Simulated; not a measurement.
```json
{"subject": "1T-PbI2 bilayer (AA) in a perpendicular field", "lattice_ang": [[4.5544, -0.0, -0.0], [-2.2772, 3.9442, 0.0], [0.0, 0.0, 28.8085]], "atoms": [["I", 0.6667, 0.3333, 0.3124], ["Pb", 1.0, 0.0, 0.3784], ["I", 0.3333, 0.6667, 0.4442], ["I", 0.6667, 0.3333, 0.5558], ["Pb", 0.0, 1.0, 0.6216], ["I", 0.3333, 0.6667, 0.6876]], "method": "plane-wave DFT, PBE-D3(BJ), built-in PAW (and 10 further levels or steps)", "program": "unnamed code", "settings_of_one_run": "cutoff 420 eV, 12×12×1 k-mesh, smearing width 0.05 eV, 2 layers, stack 1T-PbI2 bilayer (AA)", "cost": "19 runs, 8.2 min in all on 4 threads of Intel Xeon 6975P-C (Granite Rapids), shared host (the runs of this entry)", "notes": "The program’s warnings: xc potential rough in thin density. Across the functionals the thickness runs from 11.16 to 11.43 Å; those runs use a coarser k-mesh, so they are to be compared with each other. Semilocal functionals give gaps that are too small, and excitons are not included. Spin-orbit coupling is left out, which matters for the bands of elements this heavy.", "results": {"gap_without_field": "2.45 eV", "ionisation_energy_upper_face": "6.26 eV", "electron_affinity_upper_face": "3.81 eV", "equivalent_conductor_thickness_atoms_held": "11.4 Å", "equivalent_conductor_thickness_atoms_relaxed": "11.8 Å", "equivalent_conductor_thickness_lda": "11.4 Å", "equivalent_conductor_thickness_pbe": "11.4 Å", "equivalent_conductor_thickness_r2scan": "11.2 Å", "equivalent_conductor_thickness_hse06": "11.2 Å"}}
```

[Logs are printed without paths, hosts, clocks, repeated set-up lines and the standing remarks that a program may print on its own settings, such as how far it seeks lower states.]

[Hosts, paths, dates, database ids (printed as entryN), source tags and the programs' standing remarks are cut or masked in the printed files.]

[Maps of the electrostatic potential energy from the program leave out the sawtooth potential of an applied field or a dipole correction, so their vacuum need not be flat; planar profiles and work functions include it.]
